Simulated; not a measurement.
Computed results, one entry a study.

**Lattice dynamics of (CaSe)3(AgBr)1 [001] superlattice, started as rocksalt type**

It takes space group P4/mmm (No. 123, tetragonal). The conventional cell has a = 4.152 Å, b = 4.152 Å, c = 11.477 Å, α = 90.00°, β = 90.00°, γ = 90.00°. Nearest to Ag lie 2 Se at 2.77 Å and 4 Br at 2.94 Å. Nearest to Br lie 2 Ca at 2.84 Å and 4 Ag at 2.94 Å. Nearest to Ca lie 1 Br at 2.84 Å and 5 Se at 2.90 to 2.94 Å. Nearest to Ca lie 6 Se at 2.94 to 2.97 Å. Se has 1 Ag at 2.77 Å and 5 Ca at 2.94 to 2.97 Å nearest. Nearest to Se lie 6 Ca at 2.90 to 2.94 Å. Farther neighbours and most contacts between anions are not listed.

* method: DFT PBEsol, scalar-relativistic, plane waves, PAW
* program: unnamed code
* settings of one run: cutoff 420 eV, 8×8×2 k-mesh, fixed occupations
* cost: 3 runs, 9.3 min in all on 8 threads of Arm Neoverse V2, shared host (the runs of this entry)
* notes: The structure was built from a prototype and need not be the compound’s stable phase. The program’s warnings: field response mesh resolution. With the field response the log warns that the k mesh is coarse for the force constants too, so the frequencies may not be converged. The starting cell was built on a prototype and not taken from a measurement, so the phase need not exist. With the macroscopic field of the longitudinal modes the top of the zone-centre spectrum lies at 255 cm⁻¹, against 214 cm⁻¹ without it. These are harmonic frequencies at zero temperature: anharmonic shifts, linewidths and thermal expansion are left out.
* space group after relaxation (within 0.01 Å): P4/mmm
* volume per atom: 24.7 Å³
* gap on the k-mesh: 1.83 eV
* highest optical mode at the zone centre (no LO-TO term): 214 cm⁻¹
* top of the zone-centre spectrum with the field: 255 cm⁻¹
* lowest optical zone-centre mode: 23.7 cm⁻¹
* mean high-frequency dielectric constant: 6.05
* mean static dielectric constant: 12.9
* largest Born charge (third of the trace): 2.40 e
* imaginary modes at Γ (the only wavevector solved): none

The structure is stable against zone-centre distortions, since no mode there is imaginary; other wavevectors were not solved, so zone-boundary instabilities are untested. Without the field, the optical modes at Γ span 24 to 214 cm⁻¹.

[Hosts, paths, dates, database ids (printed as entryN), source tags and the programs' standing remarks are cut or masked in the printed files.]
